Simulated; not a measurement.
# Cr(100) / 4 layers MgO / Cr(100): current against voltage, part 2 of 2

How does Cr(100) / 4 layers MgO / Cr(100) conduct as the bias rises, and where does the voltage fall?

unnamed code; plane-wave DFT, PBE+D3(BJ), PAW files; relaxation of a short slab with its lowest layers held; PAW set soft_1 (the session's first sound run).

So far. Step 2 (Relaxation of a short slab): One spacing between layers goes from 1.44 Å at the start to 1.13 Å. The largest force component on a free atom ends at 0.0020 eV/Å, under the tolerance of 0.03, after 8 steps.

## (3) The bias sweep

Bulk layers are now laid under and over the relaxed middle, so that the leads repeat exactly. The density is solved on a 7×7 mesh with one point along the slab's normal, since vacuum closes the cell; the transmission takes a finer 18×18 mesh, because tunnelling weighs small parts of the zone. The current is taken at 300 K, and the energy step of 0.036 eV resolves that Fermi function; the density is filled with the wider smearing of 0.1 eV, which the coarser mesh needs. The outer part of each lead acts as a reservoir.

This step: plane-wave DFT, PBE, PAW files; density and current solved under bias between two reservoirs (Landauer), middle relaxed in a short slab, bulk layers laid on; PAW set soft_1.

System of this step: Cr(100) / 4 layers MgO / Cr(100). The cell holds 39 atoms: 31 Cr, 4 O and 4 Mg. Cell: a = 2.884 Å, b = 2.884 Å, c = 65.852 Å, α = 90.0°, β = 90.0°, γ = 90.0°. It derives from MgO and Cr. Regions: left lead, 16 atoms (16 Cr); barrier, 8 atoms (4 O and 4 Mg); right lead, 15 atoms (15 Cr). Vacuum lies along c.

input.yaml reads:

```yaml
crystal:
  lattice:
    - [2.8839, 0.0, 0.0]
    - [0.0, 2.8839, 0.0]
    - [0.0, 0.0, 65.8521948051]
  atoms:
    - { symbol: Cr, position: [0.5, 0.5, 0.106298659] }
    - { symbol: Cr, position: [0.0, 0.0, 0.1281954235] }
    - { symbol: Cr, position: [0.5, 0.5, 0.150092188] }
    - { symbol: Cr, position: [0.0, 0.0, 0.1719889524] }
    - { symbol: Cr, position: [0.5, 0.5, 0.1938857169] }
    - { symbol: Cr, position: [0.0, 0.0, 0.2157824814] }
    - { symbol: Cr, position: [0.5, 0.5, 0.2376792459] }
    - { symbol: Cr, position: [0.0, 0.0, 0.2595760103] }
    - { symbol: Cr, position: [0.5, 0.5, 0.2814727748] }
    - { symbol: Cr, position: [0.0, 0.0, 0.3033695393] }
    - { symbol: Cr, position: [0.5, 0.5, 0.3252663038] }
    - { symbol: Cr, position: [0.0, 0.0, 0.3471630683] }
    - { symbol: Cr, position: [0.5, 0.5, 0.3690598327] }
    - { symbol: Cr, position: [0.0, 0.0, 0.3909565972] }
    - { symbol: Cr, position: [0.5, 0.5, 0.4133937677] }
    - { symbol: Cr, position: [0.0, 0.0, 0.4317870084] }
    - { symbol: O, position: [0.0, 0.0, 0.4633409618] }
    - { symbol: Mg, position: [0.5, 0.5, 0.4622573344] }
    - { symbol: O, position: [0.5, 0.5, 0.4953865837] }
    - { symbol: Mg, position: [0.0, 0.0, 0.495604027] }
    - { symbol: O, position: [0.0, 0.0, 0.5281242883] }
    - { symbol: Mg, position: [0.5, 0.5, 0.5280011488] }
    - { symbol: O, position: [0.5, 0.5, 0.5601963987] }
    - { symbol: Mg, position: [0.0, 0.0, 0.561343206] }
    - { symbol: Cr, position: [0.5, 0.5, 0.5918445085] }
    - { symbol: Cr, position: [0.0, 0.0, 0.6090434028] }
    - { symbol: Cr, position: [0.5, 0.5, 0.6309401673] }
    - { symbol: Cr, position: [0.0, 0.0, 0.6528369317] }
    - { symbol: Cr, position: [0.5, 0.5, 0.6747336962] }
    - { symbol: Cr, position: [0.0, 0.0, 0.6966304607] }
    - { symbol: Cr, position: [0.5, 0.5, 0.7185272252] }
    - { symbol: Cr, position: [0.0, 0.0, 0.7404239897] }
    - { symbol: Cr, position: [0.5, 0.5, 0.7623207541] }
    - { symbol: Cr, position: [0.0, 0.0, 0.7842175186] }
    - { symbol: Cr, position: [0.5, 0.5, 0.8061142831] }
    - { symbol: Cr, position: [0.0, 0.0, 0.8280110476] }
    - { symbol: Cr, position: [0.5, 0.5, 0.849907812] }
    - { symbol: Cr, position: [0.0, 0.0, 0.8718045765] }
    - { symbol: Cr, position: [0.5, 0.5, 0.893701341] }
kpoints:
  mp_grid: { grid: [7, 7, 1] }
hamiltonian:
  xc: pbe
  pseudopotentials: { kind: paw, paw: { folder: soft_1 } }
scf:
  occupations: { method: fermi_dirac, width: 0.1 }
  max_iter: 80
output:
  current_voltage:
    leads: [[5, 7], [32, 34]]
    bias: [0.25, 0.5, 1.0]
    kmesh: [18, 18]
    de: 0.036
    electrode_ends: [15, 24]
  write_potential: true
  write_density: true
  volumetric_format: npy
  elf: true
```

Run with:

```sh
dft run input.yaml --threads 4 --pin off --max-ram 15360MiB --backend cpu --events-out ev --progress --plain --runs-dir out
```

Numbers of over 12 decimals in the logs are rounded to 6 here.

Log:

```text
[...]
Crystal: 39 atoms, lattice volume = 547.685 Å³
Basis set: ecut = 420 eV, 10673 PW (Γ)
Bands: 299, of which v1, the nominal top of the filled ones, is band 249 counted from 1 (248 counted from 0)
Symmetry: 8 space group operations
[...]
k-points: 10 of 49
[...]
SCF iter   1: F=—  HF=-114742.479121 eV  |F-HF|=—  |Δ(HF+E_count)|=         —  Δρ=2.22e-1  dr2=1.42e3  ethr=3.10e-3  ⟨swp⟩=6.7  Hψ=12628  notcnv=0
[...]
SCF iter  18: F=-114679.418310 eV  HF=-114679.418310 eV  |F-HF|=3.15e-8  |Δ(HF+E_count)|=   1.17e-8  Δρ=1.41e-6  dr2=4.49e-8  ethr=2.01e-11  ⟨swp⟩=13.0  Hψ=10065  notcnv=0
SCF 1 converged in 18 iterations: F = -114679.418310 eV  dr2 = 4.49e-8
[...]
bias +0 V, iteration  1: dr2 2.12e-2 eV, mean Fermi level 13.4552 eV
bias +0 V, iteration  2: dr2 7.33e-3 eV, mean Fermi level 13.4596 eV
bias +0 V, iteration  3: dr2 1.61e-3 eV, mean Fermi level 13.4571 eV
bias +0 V, iteration  4: dr2 3.40e-4 eV, mean Fermi level 13.4571 eV
bias +0 V, iteration  5: dr2 4.08e-5 eV, mean Fermi level 13.4574 eV
bias +0 V, iteration  6: dr2 2.91e-6 eV, mean Fermi level 13.4575 eV
bias +0 V, iteration  7: dr2 5.37e-7 eV, mean Fermi level 13.4575 eV
bias +0 V, iteration  8: dr2 8.89e-8 eV, mean Fermi level 13.4576 eV
bias +0.25 V, iteration  1: dr2 3.57e2 eV, mean Fermi level 13.4549 eV
bias +0.25 V, iteration  2: dr2 1.03e2 eV, mean Fermi level 13.4561 eV
bias +0.25 V, iteration  3: dr2 3.16e0 eV, mean Fermi level 13.4512 eV
bias +0.25 V, iteration  4: dr2 5.02e-2 eV, mean Fermi level 13.4547 eV
bias +0.25 V, iteration  5: dr2 4.10e-3 eV, mean Fermi level 13.4543 eV
bias +0.25 V, iteration  6: dr2 7.80e-4 eV, mean Fermi level 13.4544 eV
bias +0.25 V, iteration  7: dr2 2.32e-4 eV, mean Fermi level 13.4545 eV
bias +0.25 V, iteration  8: dr2 5.35e-5 eV, mean Fermi level 13.4546 eV
bias +0.25 V, iteration  9: dr2 1.27e-5 eV, mean Fermi level 13.4546 eV
bias +0.25 V, iteration 10: dr2 1.37e-6 eV, mean Fermi level 13.4546 eV
bias +0.25 V, iteration 11: dr2 1.88e-7 eV, mean Fermi level 13.4546 eV
bias +0.25 V, iteration 12: dr2 2.03e-8 eV, mean Fermi level 13.4546 eV
bias +0.5 V, iteration  1: dr2 1.33e-5 eV, mean Fermi level 13.4517 eV
bias +0.5 V, iteration  2: dr2 3.15e-6 eV, mean Fermi level 13.4517 eV
bias +0.5 V, iteration  3: dr2 1.17e-6 eV, mean Fermi level 13.4517 eV
bias +0.5 V, iteration  4: dr2 7.53e-7 eV, mean Fermi level 13.4516 eV
bias +0.5 V, iteration  5: dr2 2.49e-7 eV, mean Fermi level 13.4516 eV
bias +0.5 V, iteration  6: dr2 2.81e-8 eV, mean Fermi level 13.4516 eV
bias +1 V, iteration  1: dr2 7.36e-5 eV, mean Fermi level 13.4458 eV
bias +1 V, iteration  2: dr2 2.26e-5 eV, mean Fermi level 13.4457 eV
bias +1 V, iteration  3: dr2 4.64e-6 eV, mean Fermi level 13.4457 eV
bias +1 V, iteration  4: dr2 4.23e-6 eV, mean Fermi level 13.4456 eV
bias +1 V, iteration  5: dr2 1.74e-6 eV, mean Fermi level 13.4456 eV
bias +1 V, iteration  6: dr2 7.61e-7 eV, mean Fermi level 13.4456 eV
bias +1 V, iteration  7: dr2 9.05e-8 eV, mean Fermi level 13.4456 eV
transmission: 220 of 2200 steps passed
transmission: 440 of 2200 steps passed
[...]
transmission: 2200 of 2200 steps passed
[...]
SCF converged after 18 iterations
Free energy (F): -114679.418310 eV
[...]
Internal energy: -114678.332652 eV  (E = F + TS)
E sigma→0 (E₀):  -114678.875481 eV
Entropy (-TS):   -1.085658 eV (-27.837 meV/atom)
Fermi energy:    13.456180 eV
[...]
--- Band table (eV; the first three rows and the last of 10) ---
  k-point 0: bands = [... 245 lower, 13.1408, 13.1750, 13.2397, 13.2397, 13.2425, 13.2782, 13.2785, 13.3495, ... 46 higher]
  k-point 1: bands = [... 245 lower, 13.3561, 13.3710, 13.4602, 13.4643, 13.4648, 13.5424, 13.5562, 13.5661, ... 46 higher]
  k-point 2: bands = [... 245 lower, 13.2395, 13.3006, 13.3678, 13.4915, 13.5780, 13.5949, 13.6242, 13.7009, ... 46 higher]
  k-point 9: bands = [... 245 lower, 14.0475, 14.1236, 14.1566, 14.2799, 14.3667, 14.3669, 14.3681, 14.3682, ... 46 higher]
--- Current–voltage curve ---
  leads      : [5, 7] from 7.00 to 25.75 and [32, 34] from 40.11 to 58.85 Å, reservoirs outside 18.93 and 46.92
  electrodes : end at 28.43 and 38.97 Å
  density    : 557 bands, filled at a thermal energy of 1.000e-1 eV; current at 300 K
  bias (V)   current (A)   every other point   every other energy   edges, levels   drop (V)   electrons moved   misfit (meV)   iterations
        +0      0.0000e0            0.0000e0             0.0000e0        0.0000e0     +0.000            0.00e0           69.8   8
     +0.25    4.3719e-10          5.3528e-10           4.3526e-10       1.1647e-9     +0.249           1.94e-3           69.2   12
      +0.5     1.0319e-9           1.1074e-9            1.0319e-9       1.6022e-9     +0.498           3.88e-3           68.7   6
        +1     2.1043e-9           2.0046e-9            2.1096e-9       3.5954e-9     +0.997           7.76e-3           67.7   7
  At 0 V the conductance is 1.6207e-9 S, 1.9487e10 S/m².
```

Elapsed: 18 min, on 4 threads of Intel Xeon Platinum 8488C (Sapphire Rapids), shared host; peak memory 7.2 GiB.

The column dr2 measures how far the density is from self-consistency, as an energy; F and HF (Harris–Foulkes) agree once it is small.

This step gave:

* free energy: -114679.4183 eV
* energy at zero smearing: -114678.8755 eV
* Fermi energy: 13.46 eV
* conductance at 0 V: 1.95e10 S/m²
* conductance at 0 V per cell: 2.09e-5 G₀
* current at 0.25 V: 4.37e-10 A
* voltage drop at 0.25 V: 0.2491 V
* current at 0.5 V: 1.03e-9 A
* voltage drop at 0.5 V: 0.4982 V
* current at 1 V: 2.10e-9 A
* voltage drop at 1 V: 0.9966 V
* cell area: 8.317 Å²
* I/V at the lowest positive bias, per cell: 2.26e-5 G₀

Cell area 8.317 Å². The current through one cell, I by bias:

| bias (V) | current through one cell, I (nA) |
| --- | --- |
| 0.000 | 0 |
| 0.250 | 0.437 |
| 0.500 | 1.03 |
| 1.000 | 2.10 |

Curves for up to five of the biases; the window between the two Fermi levels is ±V/2. Table of transmission per spin, zone mean by energy, zero at the mean Fermi level; read off at these points:

| energy (eV) | 0 V | 0.25 V | 0.5 V | 1 V |
| --- | --- | --- | --- | --- |
| -0.792 | - | - | - | 1.2e-4 |
| -0.720 | - | - | - | 1.0e-4 |
| -0.648 | - | - | - | 1.1e-4 |
| -0.612 | - | - | - | 5.4e-5 |
| -0.540 | - | - | 6.3e-5 | 4.5e-5 |
| -0.468 | - | - | 6.0e-5 | 3.4e-5 |
| -0.396 | - | 6.9e-5 | 5.6e-5 | 2.9e-5 |
| -0.360 | - | 6.4e-5 | 4.3e-5 | 2.4e-5 |
| -0.288 | 1.0e-4 | 6.9e-5 | 4.3e-5 | 2.3e-5 |
| -0.216 | 3.1e-4 | 5.4e-5 | 3.5e-5 | 2.3e-5 |
| -0.144 | 4.2e-5 | 3.6e-5 | 3.8e-5 | 2.5e-5 |
| -0.108 | 3.5e-5 | 3.1e-5 | 2.9e-5 | 2.2e-5 |
| -0.036 | 2.0e-5 | 2.4e-5 | 2.1e-5 | 2.3e-5 |
| 0.000 | 2.0e-5 | 1.4e-5 | 2.4e-5 | 1.9e-5 |
| 0.036 | 1.9e-5 | 1.4e-5 | 2.6e-5 | 1.7e-5 |
| 0.108 | 1.4e-5 | 1.3e-5 | 2.2e-5 | 2.1e-5 |
| 0.144 | 1.4e-5 | 1.5e-5 | 1.3e-5 | 2.3e-5 |
| 0.216 | 1.4e-5 | 1.3e-5 | 1.1e-5 | 2.7e-5 |
| 0.288 | 1.3e-5 | 1.2e-5 | 8.8e-6 | 1.2e-4 |
| 0.360 | - | 1.2e-5 | 8.1e-6 | 3.0e-5 |
| 0.396 | - | 1.1e-5 | 8.7e-6 | 8.4e-6 |
| 0.468 | - | - | 9.2e-6 | 6.7e-6 |
| 0.540 | - | - | 1.2e-5 | 1.6e-5 |
| 0.612 | - | - | - | 3.6e-5 |
| 0.648 | - | - | - | 2.6e-5 |
| 0.720 | - | - | - | 4.7e-5 |
| 0.792 | - | - | - | 1.3e-4 |

The open channels of the leads at 0 V, zone mean by energy, zero at the Fermi level:

| energy (eV) | channels left | channels right |
| --- | --- | --- |
| -0.288 | 1.19 | 1.22 |
| -0.252 | 1.22 | 1.22 |
| -0.216 | 1.19 | 1.22 |
| -0.180 | 1.23 | 1.19 |
| -0.144 | 1.23 | 1.23 |
| -0.108 | 1.31 | 1.28 |
| -0.072 | 1.43 | 1.40 |
| -0.036 | 1.34 | 1.41 |
| 0.000 | 1.29 | 1.31 |
| 0.036 | 1.34 | 1.29 |
| 0.072 | 1.33 | 1.36 |
| 0.108 | 1.33 | 1.38 |
| 0.144 | 1.34 | 1.34 |
| 0.180 | 1.28 | 1.35 |
| 0.216 | 1.55 | 1.55 |
| 0.252 | 1.60 | 1.60 |
| 0.288 | 1.69 | 1.62 |

Hartree potential energy less that at 0 V, planar mean against z:

| z (Å) | 0.25 V (eV) | 0.5 V (eV) | 1 V (eV) |
| --- | --- | --- | --- |
| 2 | 0.0471 | 0.0949 | 0.191 |
| 4 | 0.0968 | 0.194 | 0.389 |
| 6 | 0.125 | 0.249 | 0.498 |
| 8 | 0.122 | 0.244 | 0.488 |
| 10 | 0.122 | 0.244 | 0.488 |
| 12 | 0.122 | 0.244 | 0.488 |
| 14 | 0.122 | 0.244 | 0.488 |
| 16 | 0.122 | 0.244 | 0.487 |
| 18 | 0.122 | 0.244 | 0.487 |
| 20 | 0.122 | 0.244 | 0.488 |
| 22 | 0.122 | 0.244 | 0.488 |
| 24 | 0.122 | 0.244 | 0.488 |
| 26 | 0.122 | 0.244 | 0.488 |
| 28 | 0.122 | 0.245 | 0.489 |
| 30 | 0.100 | 0.200 | 0.400 |
| 32 | 0.0443 | 0.0884 | 0.176 |
| 34 | -0.0147 | -0.0297 | -0.0601 |
| 36 | -0.0725 | -0.145 | -0.291 |
| 38 | -0.119 | -0.239 | -0.477 |
| 40 | -0.128 | -0.256 | -0.512 |
| 42 | -0.128 | -0.256 | -0.512 |
| 44 | -0.128 | -0.255 | -0.511 |
| 46 | -0.127 | -0.254 | -0.509 |
| 48 | -0.127 | -0.254 | -0.508 |
| 50 | -0.127 | -0.255 | -0.510 |
| 52 | -0.128 | -0.256 | -0.511 |
| 54 | -0.128 | -0.256 | -0.512 |
| 56 | -0.128 | -0.256 | -0.513 |
| 58 | -0.128 | -0.256 | -0.512 |
| 60 | -0.131 | -0.261 | -0.522 |
| 62 | -0.101 | -0.201 | -0.401 |
| 64 | -0.0513 | -0.102 | -0.202 |

Valence density in the ca plane at fractional y = 0.500, with atoms of Cr and Mg and O within 0.2 Å of it. It is the smooth field of the valence electrons, not physical close to the nuclei.

Ten steps, logarithmic in the rise over the least value, from '0' (0 e/Å³) to '9' (22 e/Å³), each cell a mean:
```
00000001000000000001000011111111111111111111
01100123210001100123211133211123321111233211
57620246531157611356521477521247762111477621
79841367641289831367632689731258973112589731
69831257641179721367532588631258873111588731
24300134420024300234321355421135542111355421
00000011100000000011100112211111211111112111
00000000000000000000000011111111111111111111
```
Columns run along c (16.0 Å, from fractional 0.46 to 0.70 of the cell), rows up along a (2.9 Å). Atoms in or near the plane, at fractional coordinates: Mg at (0.46, 0.50), O at (0.50, 0.50), Mg at (0.53, 0.50), O at (0.56, 0.50), Cr at (0.59, 0.50), Cr at (0.63, 0.50), Cr at (0.67, 0.50).

Electrostatic potential energy in the ca plane at fractional y = 0.500, with atoms of Cr and Mg and O within 0.2 Å of it. With pseudopotentials it is smooth inside the atoms' cores, unlike the true potential.

Values in eV, 5 rows by 16 columns, each cell a mean:
```
  9  12  13  13  10  11  13  13  11   9  13   8  12  14   8  13
-27   4  -6   5 -15 -11   1  -3  -6 -14   9 -16  -2   9 -18   2
-43  -4 -21  -3 -29 -23  -9 -16 -10 -15   6 -16  -7   6 -16  -4
-12   8   4  10  -4  -1   8   5   0  -8  11 -10   3  11 -11   6
 11  13  13  13  12  12  13  13  13  12  14  13  14  14  12  14
```
Columns run along c (16.0 Å, from fractional 0.46 to 0.70 of the cell; values clipped at the 3rd and 97th percentile), rows up along a (2.9 Å). Atoms in or near the plane, at fractional coordinates: Mg at (0.46, 0.50), O at (0.50, 0.50), Mg at (0.53, 0.50), O at (0.56, 0.50), Cr at (0.59, 0.50), Cr at (0.63, 0.50), Cr at (0.67, 0.50).

ELF in the ca plane at fractional y = 0.500, with atoms of Cr and Mg and O within 0.2 Å of it. It is the smooth field of the valence electrons, not physical close to the nuclei.

Ten even steps from '0' (0.04) to '9' (0.88), each cell a mean:
```
44443224444422244442100000123210000000122211
35421112354211224553000001478751000001588630
24325762243156632563022202798883023203888860
13227983132179831462131213884784131213974871
14226873142168731463032312886884032203886861
35323432354133323553012101689872012102799840
44431113444311134543000000256530000000355421
44454345444443454442100000001000000000000002
```
Columns run along c (16.0 Å, from fractional 0.34 to 0.58 of the cell), rows up along a (2.9 Å). Atoms in or near the plane, at fractional coordinates: Cr at (0.37, 0.50), Cr at (0.41, 0.50), Mg at (0.46, 0.50), O at (0.50, 0.50), Mg at (0.53, 0.50), O at (0.56, 0.50).

The biased cycles converged, and the potential of a lead differs from one period to the next by at most 70 meV, more than the few hundredths of an eV wanted.

By hand: at 1 V the transmission averages 3.1e-5 per spin between −V/2 and V/2, so I ≈ G0 T V = 7.748×10⁻⁵ S × 3.1e-5 × 1 V = 2.4e-9 A, against 2.1e-9 A from the program's sum. The plain mean is rough: it gives the window sharp edges and knows nothing of levels between the steps.

## (4) Slope of the curve

This step: plane-wave DFT, PBE, PAW files; density and current solved under bias between two reservoirs (Landauer), differences of the sweep; PAW set soft_1.

dI/dV by differences against bias:

| bias (V) | dI/dV by differences (G0 a cell) |
| --- | --- |
| 0.125 | 2.3e-5 |
| 0.375 | 3.1e-5 |
| 0.750 | 2.8e-5 |

## (5) Summary of results

```
conductance at 0 V        : 1.9e10 S/m²
current density at 0.25 V : 5.26e9 A/m²
current density at 0.5 V  : 1.24e10 A/m²
current density at 1 V    : 2.53e10 A/m²
voltage drop at 1 V       : 0.997 V
```

What this shows: The junction passes 2.5e10 A/m² at 1 V and has a conductance of 1.9e10 S/m² at 0 V. With 2.1e-5 G0 per surface cell the junction is in the tunnelling regime. 99.7 % of the bias falls between the cuts in the two leads at 1 V, the rest at the reservoirs. I/V changes by a factor of 1.2 from 0.25 to 1 V: the curve is superlinear. Inside the window of the last bias the transmission varies by a factor of 27, so the current hangs on where the levels lie against the Fermi energies. The leads' potential fails to repeat by up to 70 meV, more than the few hundredths of an eV wanted. The program's estimate of what unresolved edges and levels may hide is 2.7 times the current at worst; it passes a fifth at 0.25, 0.5 and 1 V, so those currents, and ratios taken from them, are uncertain by as much. On every other k-point the current differs by up to 22 % (at 0.25 V), so the mesh isn't converged. A semilocal functional makes the barrier's gap too small, which is expected to leave the current too high. The runs have no spin polarisation, although Cr can order magnetically, which would change the channels. The MgO is strained by -3.2 % in plane.

[Logs are printed without paths, hosts, clocks, repeated set-up lines and the standing remarks that a program may print on its own settings, such as how far it seeks lower states.]

[Hosts, paths, dates, database ids (printed as entryN), source tags and the programs' standing remarks are cut or masked in the printed files.]
